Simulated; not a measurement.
## Ge chain started as a zigzag under tension and compression

Does stretching change the magnetism or the channel count of the Ge chain started as a zigzag?

Program: an electronic-structure code. Level of theory: DFT PBE, plane waves, PAW; relaxation of a chain's period, in the first sound run; inputs show where later runs differ. Results are calculated unless marked as measured.

This is a report of a sequence of runs, with most program output left out.

In doubt: warnings of the run leave room for a lower electronic state (step 3), so energies may not be the lowest and differences between runs may mislead.

### 1. Starting point

The cell holds 2 atoms: 2 Ge. Its edges and angles: a = 9.000 Å, b = 7.500 Å, c = 4.026 Å, α = 90.0°, β = 90.0°, γ = 90.0°. Vacuum lies along a and b. The structure's axis is c.

### 2. The relaxed wire

Band widths follow the bond lengths, so the chain is relaxed first. The atoms and the third cell vector are free; the box across stays fixed as vacuum. Moments are seeded so that a magnetic state can form if it lies lower. A Fermi-Dirac smearing is set since the result may be a metal. The pressure printed is a third of the stress's trace over the whole box, vacuum included; only the stress along the axis is relaxed.

input.yaml reads:

```yaml
crystal:
  lattice:
    - [9.0, 0.0, 0.0]
    - [0.0, 7.5, 0.0]
    - [0.0, 0.0, 4.0262410234]
  atoms:
    - { symbol: Ge, position: [0.440533602, 0.5, 0.0], spin: 0.3 }
    - { symbol: Ge, position: [0.559466398, 0.5, 0.5], spin: 0.3 }
magnetization:
  spin_polarized: true
kpoints:
  mp_grid: { grid: [1, 1, 20] }
scf:
  occupations: { method: fermi_dirac, width: 0.05 }
hamiltonian:
  xc: pbe
relax:
  cell: { fix: [a, b, alpha, beta, gamma] }
  max_steps: 60
```

The run is started by

```bash
> dft run input.yaml --threads 4 --pin off --max-ram 8192MiB --backend cpu --events-out ev --progress --plain --runs-dir out
```

Run time: 9.1 s. Hardware: 4 threads of Arm Neoverse V2, shared host; peak memory 0.55 GiB; 34 s of CPU time.

The steps of the relaxation:

```csv
step,energy less that of the first step (eV),largest force component (eV/Å),pressure (GPa),volume (Å³)
1,0.0000,1.0374,0.60,271.77
2,-0.0933,0.2872,0.28,267.94
3,-0.0996,0.0397,0.09,268.20
4,-0.1001,0.0029,0.08,269.15
5*,-0.1000,0.0029,0.08,269.15
```

Relaxation steps marked * repeat the geometry before them on a plane-wave basis chosen anew for their cell, so energy and pressure can jump there.

The run keeps the 8 symmetry operations that it works with, so distortions that break them were not tested.

```csv
cell as run,before,after,change
c (Å),4.026,3.987,-1.0 %
```

The atoms that moved most (Å, along periodic axes as changes of fractional coordinates times the final cell, across vacuum about the mean position):

```csv
atom,dx,dy,dz,length
Ge1,-0.099,0.000,0.000,0.099
Ge2,0.099,0.000,0.000,0.099
```

Final coordinates:

```cif
data_structure
_symmetry_space_group_name_H-M 'P 1'
_symmetry_Int_Tables_number 1
_cell_length_a 9.0000
_cell_length_b 7.5000
_cell_length_c 3.9873
_cell_angle_alpha 90.000
_cell_angle_beta 90.000
_cell_angle_gamma 90.000
_cell_volume 269.15
loop_
_atom_site_label
_atom_site_type_symbol
_atom_site_fract_x
_atom_site_fract_y
_atom_site_fract_z
_atom_site_occupancy
Ge1 Ge 0.42952 0.50000 0.00000 1
Ge2 Ge 0.57048 0.50000 0.50000 1
```

Numbers from this step:

```yaml
energy_at_zero_smearing: -8587.6313 eV
cell_length_along_the_wire: 3.987 Å
```

The cell's length comes to 3.987 Å with no moment.

### 3. At a strained period, period over the relaxed period 0.88, k-mesh 1×1×23

This step: DFT PBE, plane waves, PAW; relaxation at a fixed period.

The period is set to 0.88 times the relaxed one and the atoms relax within it: the two rows can move towards or away from each other, so bond angles take up part of the strain.

The cell differs from the one that the last finished run ended in (c 3.987 → 3.509 Å).

input.yaml, the sections that differ from step 2:

```yaml
crystal:
  lattice:
    - [9.0, 0.0, 0.0]
    - [0.0, 7.5, 0.0]
    - [0.0, 0.0, 3.5088537736]
  atoms:
    - { symbol: Ge, position: [0.42951899, 0.5, 0.0], spin: 0.3 }
    - { symbol: Ge, position: [0.57048101, 0.5, 0.5], spin: 0.3 }
kpoints:
  mp_grid: { grid: [1, 1, 23] }
relax:
  max_steps: 40
# magnetization, scf, hamiltonian: as in step 2
```

Elapsed: 19 s, on 4 threads; peak memory 0.52 GiB.

Step by step:

```csv
step,energy less that of the first step (eV),largest force component (eV/Å)
1,0.0000,2.0887
2,-0.2148,1.0405
3,-0.3223,0.2418
4,-0.3318,0.1600
5,-0.3298,0.2728
6,-0.3407,0.1662
7,-0.3128,0.1729
8,-0.3328,0.2690
9,-0.3423,0.1002
10,-0.3432,0.0034
```

Relaxation steps 5, 7, 8 were tried and not accepted.

The run keeps the 8 symmetry operations that it works with, so distortions that break them were not tested.

The atoms that moved most (Å):

```csv
atom,dx,dy,dz,length
Ge1,-0.214,0.000,0.000,0.214
Ge2,0.214,0.000,0.000,0.214
```

Final coordinates:

```xyz
2
Lattice="9.0000 0.0000 0.0000 0.0000 7.5000 0.0000 0.0000 0.0000 3.5089" Properties=species:S:1:pos:R:3
Ge    3.6513    3.7500    0.0000
Ge    5.3487    3.7500    1.7544
```

Numbers from this step:

```yaml
energy_at_zero_smearing: -8587.3305 eV
```

The relaxation ends 172 meV an atom lower, with a largest force component of 0.0034 eV/Å. The starting moments have collapsed: the run ends non-magnetic.

### 4. At a set period, period over the relaxed period 0.88, k-mesh 1×1×23

This step: DFT PBE, plane waves, PAW; channels and complex bands of a perfect chain.

The period is set to 0.88 times the relaxed one: the two rows can move towards or away from each other, so bond angles take up part of the strain.

input.yaml, the sections that differ from step 3:

```yaml
crystal:
  lattice:
    - [9.0, 0.0, 0.0]
    - [0.0, 7.5, 0.0]
    - [0.0, 0.0, 3.5088537736]
  atoms:
    - { symbol: Ge, position: [0.405701259, 0.5, 0.0], spin: 0.3 }
    - { symbol: Ge, position: [0.594298741, 0.5, 0.5], spin: 0.3 }
output:
  transmission:
    e_range: [-2, 2]
    de: 0.035
    kmesh: [1, 1]
    reduced_basis: true
    leads: [[0, 0]]
  stress: true
# magnetization, kpoints, scf, hamiltonian: as in step 3
# relax: removed
```

Wall time 52 s (4 threads); peak memory 0.68 GiB.

Numbers from this step:

* energy at zero smearing: -8587.3463 eV
* total moment: 0.5200 μB
* absolute moment: 0.5233 μB
* channels at the energy nearest the Fermi level, spin up: 4
* channels at the energy nearest the Fermi level, spin down: 3
* conductance of the lead as this run defines it: 3.375 G₀
* band gap: 0 eV

Table of open channels of the lead by energy, zero at the Fermi level:

```csv
energy (eV),spin up,spin down
-2.00,2,2
-1.90,2,2
-1.79,2,2
-1.69,2,2
-1.58,2,2
-1.48,2,2
-1.37,3,2
-1.23,3,3
-1.12,3,3
-1.02,3,3
-0.92,3,3
-0.81,3,3
-0.70,3,3
-0.60,3,3
-0.49,3,3
-0.39,3,3
-0.28,3,3
-0.18,3,3
-0.07,4,3
-0.01,4,3
0.07,2,3
0.17,2,3
0.28,2,3
0.38,2,4
0.48,2,4
0.59,2,2
0.69,2,2
0.80,2,2
0.91,2,2
1.01,2,2
1.11,1,2
1.22,1,1
1.36,1,1
1.47,1,1
1.57,1,1
1.68,1,1
1.78,1,1
1.89,1,1
1.99,1,1
```

At the computed energy nearest the Fermi level there are 4 spin-up and 3 spin-down channels, and the thermal average gives 3.38 G₀.

### 5. Strain along the wire, period over the relaxed period 0.92, k-mesh 1×1×22

This step: DFT PBE, plane waves, PAW; relaxation at a fixed period.

The period is set to 0.92 times the relaxed one and the atoms relax within it: the two rows can move towards or away from each other, so bond angles take up part of the strain.

The cell differs from the one that the last finished run ended in (c 3.509 → 3.668 Å).

input.yaml, the sections that differ from step 4:

```yaml
crystal:
  lattice:
    - [9.0, 0.0, 0.0]
    - [0.0, 7.5, 0.0]
    - [0.0, 0.0, 3.6683471269]
  atoms:
    - { symbol: Ge, position: [0.42951899, 0.5, 0.0], spin: 0.3 }
    - { symbol: Ge, position: [0.57048101, 0.5, 0.5], spin: 0.3 }
kpoints:
  mp_grid: { grid: [1, 1, 22] }
relax:
  max_steps: 40
# magnetization, scf, hamiltonian: as in step 4
# output: removed
```

Run time: 5.9 s. Hardware: 4 threads; peak memory 0.52 GiB; 22 s of CPU time.

Step by step:

```csv
step,energy less that of the first step (eV),largest force component (eV/Å)
1,0.0000,1.1555
2,-0.0645,0.2640
3,-0.0686,0.0323
4,-0.0686,0.0087
```

The run keeps the 8 symmetry operations that it works with, so distortions that break them were not tested.

The atoms that moved most (Å):

```csv
atom,dx,dy,dz,length
Ge1,-0.063,0.000,0.000,0.063
Ge2,0.063,0.000,0.000,0.063
```

The relaxed structure:

```
Ge
1.0
     9.00000    0.00000    0.00000
     0.00000    7.50000    0.00000
     0.00000    0.00000    3.66835
Ge
2
Direct
  0.42250 0.50000 0.00000
  0.57750 0.50000 0.50000
```

The relaxation ends 34 meV an atom lower, with a largest force component of 0.0087 eV/Å. No moment survives the cycle: this start ends non-magnetic.

### 6. The chain at a fixed length, period over the relaxed period 0.92, k-mesh 1×1×22

This step: DFT PBE, plane waves, PAW; channels and complex bands of a perfect chain.

The period is set to 0.92 times the relaxed one: the two rows can move towards or away from each other, so bond angles take up part of the strain.

input.yaml, the sections that differ from step 5:

```yaml
crystal:
  lattice:
    - [9.0, 0.0, 0.0]
    - [0.0, 7.5, 0.0]
    - [0.0, 0.0, 3.6683471269]
  atoms:
    - { symbol: Ge, position: [0.4225001581, 0.5, 0.0], spin: 0.3 }
    - { symbol: Ge, position: [0.5774998419, 0.5, 0.5], spin: 0.3 }
output:
  transmission:
    e_range: [-2, 2]
    de: 0.035
    kmesh: [1, 1]
    reduced_basis: true
    leads: [[0, 0]]
  stress: true
# magnetization, kpoints, scf, hamiltonian: as in step 5
# relax: removed
```

Wall time 47 s (4 threads); peak memory 0.63 GiB.

At the computed energy nearest the Fermi level there are 2 spin-up and 2 spin-down channels, and the thermal average gives 2.01 G₀.

Between step 4 and this run (period over the relaxed period 0.92 and k-mesh 1×1×22) the value for the conductance of the lead as this run defines it moves from 3.38 G₀ to 2.01 G₀ (-41 %).

### 7. Strain along the wire, period over the relaxed period 0.96, k-mesh 1×1×21

This step: DFT PBE, plane waves, PAW; relaxation at a fixed period.

The period is set to 0.96 times the relaxed one and the atoms relax within it: the two rows can move towards or away from each other, so bond angles take up part of the strain.

The cell differs from the one that the last finished run ended in (c 3.668 → 3.828 Å).

input.yaml, the sections that differ from step 6:

```yaml
crystal:
  lattice:
    - [9.0, 0.0, 0.0]
    - [0.0, 7.5, 0.0]
    - [0.0, 0.0, 3.8278404803]
  atoms:
    - { symbol: Ge, position: [0.42951899, 0.5, 0.0], spin: 0.3 }
    - { symbol: Ge, position: [0.57048101, 0.5, 0.5], spin: 0.3 }
kpoints:
  mp_grid: { grid: [1, 1, 21] }
relax:
  max_steps: 40
# magnetization, scf, hamiltonian: as in step 6
# output: removed
```

It took 5.4 s on 4 threads; peak memory 0.53 GiB; 20 s of CPU time.

The steps of the relaxation:

```csv
step,energy less that of the first step (eV),largest force component (eV/Å)
1,0.0000,0.4017
2,-0.0108,0.1342
3,-0.0122,0.0003
4,-0.0122,0.0003
```

Forces are held to the 8 operations that the run works with; a distortion that breaks them can't arise in this run.

The atoms that moved most (Å):

```csv
atom,dx,dy,dz,length
Ge1,-0.031,0.000,0.000,0.031
Ge2,0.031,0.000,0.000,0.031
```

Final coordinates:

```
Ge
1.0
     9.00000    0.00000    0.00000
     0.00000    7.50000    0.00000
     0.00000    0.00000    3.82784
Ge
2
Direct
  0.42611 0.50000 0.00000
  0.57389 0.50000 0.50000
```

The relaxation ends 6.1 meV an atom lower, with a largest force component of 3.0e-4 eV/Å. No moment survives the cycle: this start ends non-magnetic.

### 8. At a set period, period over the relaxed period 0.96, k-mesh 1×1×21

This step: DFT PBE, plane waves, PAW; channels and complex bands of a perfect chain.

The period is set to 0.96 times the relaxed one: the two rows can move towards or away from each other, so bond angles take up part of the strain.

input.yaml, the sections that differ from step 7:

```yaml
crystal:
  lattice:
    - [9.0, 0.0, 0.0]
    - [0.0, 7.5, 0.0]
    - [0.0, 0.0, 3.8278404803]
  atoms:
    - { symbol: Ge, position: [0.4261117107, 0.5, 0.0], spin: 0.3 }
    - { symbol: Ge, position: [0.5738882893, 0.5, 0.5], spin: 0.3 }
output:
  transmission:
    e_range: [-2, 2]
    de: 0.035
    kmesh: [1, 1]
    reduced_basis: true
    leads: [[0, 0]]
  stress: true
# magnetization, kpoints, scf, hamiltonian: as in step 7
# relax: removed
```

Run time: 42 s. Hardware: 4 threads; peak memory 0.61 GiB.

At the computed energy nearest the Fermi level there are 2 spin-up and 2 spin-down channels, and the thermal average gives 2.00 G₀.

Between step 4 and this run (period over the relaxed period 0.96 and k-mesh 1×1×21) the value for the conductance of the lead as this run defines it moves from 3.38 G₀ to 2.00 G₀ (-41 %).

### 9. Strain along the wire, period over the relaxed period 1, k-mesh 1×1×21

This step: DFT PBE, plane waves, PAW; relaxation at a fixed period.

The period is set to 1.0 times the relaxed one and the atoms relax within it, as the point of reference.

input.yaml, the sections that differ from step 8:

```yaml
crystal:
  lattice:
    - [9.0, 0.0, 0.0]
    - [0.0, 7.5, 0.0]
    - [0.0, 0.0, 3.9873338336]
  atoms:
    - { symbol: Ge, position: [0.42951899, 0.5, 0.0], spin: 0.3 }
    - { symbol: Ge, position: [0.57048101, 0.5, 0.5], spin: 0.3 }
relax:
  max_steps: 40
# magnetization, kpoints, scf, hamiltonian: as in step 8
# output: removed
```

Wall time 4.5 s (4 threads); peak memory 0.53 GiB.

Hardly anything moved in the relaxation; the energy changed by under 0.2 meV an atom.

### 10. The chain at a fixed length, period over the relaxed period 1, k-mesh 1×1×21

This step: DFT PBE, plane waves, PAW; channels and complex bands of a perfect chain.

The period is set to 1.0 times the relaxed one, as the point of reference.

input.yaml, the sections that differ from step 9:

```yaml
crystal:
  lattice:
    - [9.0, 0.0, 0.0]
    - [0.0, 7.5, 0.0]
    - [0.0, 0.0, 3.9873338336]
  atoms:
    - { symbol: Ge, position: [0.4299443168, 0.5, 0.0], spin: 0.3 }
    - { symbol: Ge, position: [0.5700556832, 0.5, 0.5], spin: 0.3 }
output:
  transmission:
    e_range: [-2, 2]
    de: 0.035
    kmesh: [1, 1]
    reduced_basis: true
    leads: [[0, 0]]
  stress: true
# magnetization, kpoints, scf, hamiltonian: as in step 9
# relax: removed
```

Wall time 40 s (4 threads); peak memory 0.59 GiB; 2.3 min of CPU time.

At the computed energy nearest the Fermi level there are 2 spin-up and 2 spin-down channels, and the thermal average gives 2.00 G₀.

### 11. At a strained period, period over the relaxed period 1.04, k-mesh 1×1×20

This step: DFT PBE, plane waves, PAW; relaxation at a fixed period.

The period is set to 1.04 times the relaxed one and the atoms relax within it: the two rows can move towards or away from each other, so bond angles take up part of the strain.

The cell differs from the one that the last finished run ended in (c 3.987 → 4.147 Å).

input.yaml, the sections that differ from step 10:

```yaml
crystal:
  lattice:
    - [9.0, 0.0, 0.0]
    - [0.0, 7.5, 0.0]
    - [0.0, 0.0, 4.146827187]
  atoms:
    - { symbol: Ge, position: [0.42951899, 0.5, 0.0], spin: 0.3 }
    - { symbol: Ge, position: [0.57048101, 0.5, 0.5], spin: 0.3 }
kpoints:
  mp_grid: { grid: [1, 1, 20] }
relax:
  max_steps: 40
# magnetization, scf, hamiltonian: as in step 10
# output: removed
```

Run time: 5.7 s. Hardware: 4 threads; peak memory 0.56 GiB.

The relaxation ends 4.6 meV an atom lower, with a largest force component of 0.0012 eV/Å.

### 12. The chain at a fixed length, period over the relaxed period 1.04, k-mesh 1×1×20

This step: DFT PBE, plane waves, PAW; channels and complex bands of a perfect chain.

The period is set to 1.04 times the relaxed one: the two rows can move towards or away from each other, so bond angles take up part of the strain.

input.yaml, the sections that differ from step 11:

```yaml
crystal:
  lattice:
    - [9.0, 0.0, 0.0]
    - [0.0, 7.5, 0.0]
    - [0.0, 0.0, 4.146827187]
  atoms:
    - { symbol: Ge, position: [0.4326904539, 0.5, 0.0], spin: 0.3 }
    - { symbol: Ge, position: [0.5673095461, 0.5, 0.5], spin: 0.3 }
output:
  transmission:
    e_range: [-2, 2]
    de: 0.035
    kmesh: [1, 1]
    reduced_basis: true
    leads: [[0, 0]]
  stress: true
# magnetization, kpoints, scf, hamiltonian: as in step 11
# relax: removed
```

Run time: 46 s. Hardware: 4 threads; peak memory 0.63 GiB; 2.7 min of CPU time.

At the computed energy nearest the Fermi level there are 2 spin-up and 2 spin-down channels, and the thermal average gives 2.00 G₀. The change of length costs 0.030 eV a cell and leaves no moment.

Between step 4 and this run (period over the relaxed period 1.04 and k-mesh 1×1×20) the value for the conductance of the lead as this run defines it moves from 3.38 G₀ to 2.00 G₀ (-41 %).

### 13. At a strained period, period over the relaxed period 1.08, k-mesh 1×1×19

This step: DFT PBE, plane waves, PAW; relaxation at a fixed period.

The period is set to 1.08 times the relaxed one and the atoms relax within it: the two rows can move towards or away from each other, so bond angles take up part of the strain.

The cell differs from the one that the last finished run ended in (c 4.147 → 4.306 Å).

input.yaml, the sections that differ from step 12:

```yaml
crystal:
  lattice:
    - [9.0, 0.0, 0.0]
    - [0.0, 7.5, 0.0]
    - [0.0, 0.0, 4.3063205403]
  atoms:
    - { symbol: Ge, position: [0.42951899, 0.5, 0.0], spin: 0.3 }
    - { symbol: Ge, position: [0.57048101, 0.5, 0.5], spin: 0.3 }
kpoints:
  mp_grid: { grid: [1, 1, 19] }
relax:
  max_steps: 40
# magnetization, scf, hamiltonian: as in step 12
# output: removed
```

It took 5.4 s on 4 threads; peak memory 0.55 GiB; 20 s of CPU time.

The relaxation ends 17 meV an atom lower, with a largest force component of 0.0036 eV/Å.

### 14. At a set period, period over the relaxed period 1.08, k-mesh 1×1×19

This step: DFT PBE, plane waves, PAW; channels and complex bands of a perfect chain.

The period is set to 1.08 times the relaxed one: the two rows can move towards or away from each other, so bond angles take up part of the strain.

input.yaml, the sections that differ from step 13:

```yaml
crystal:
  lattice:
    - [9.0, 0.0, 0.0]
    - [0.0, 7.5, 0.0]
    - [0.0, 0.0, 4.3063205403]
  atoms:
    - { symbol: Ge, position: [0.4359896196, 0.5, 0.0], spin: 0.3 }
    - { symbol: Ge, position: [0.5640103804, 0.5, 0.5], spin: 0.3 }
output:
  transmission:
    e_range: [-2, 2]
    de: 0.035
    kmesh: [1, 1]
    reduced_basis: true
    leads: [[0, 0]]
  stress: true
# magnetization, kpoints, scf, hamiltonian: as in step 13
# relax: removed
```

Run time: 45 s. Hardware: 4 threads; peak memory 0.62 GiB.

At the computed energy nearest the Fermi level there are 2 spin-up and 2 spin-down channels, and the thermal average gives 2.00 G₀. The change of length costs 0.120 eV a cell and leaves no moment.

For the conductance of the lead as this run defines it, step 4 gave 3.38 G₀; this run, with period over the relaxed period 1.08 and k-mesh 1×1×19, gives 2.00 G₀ (-41 %).

(Continued in part 2 of 2.)

[Logs are printed without paths, hosts, clocks, repeated set-up lines and the standing remarks that a program may print on its own settings, such as how far it seeks lower states.]

[Hosts, paths, dates, database ids (printed as entryN), source tags and the programs' standing remarks are cut or masked in the printed files.]
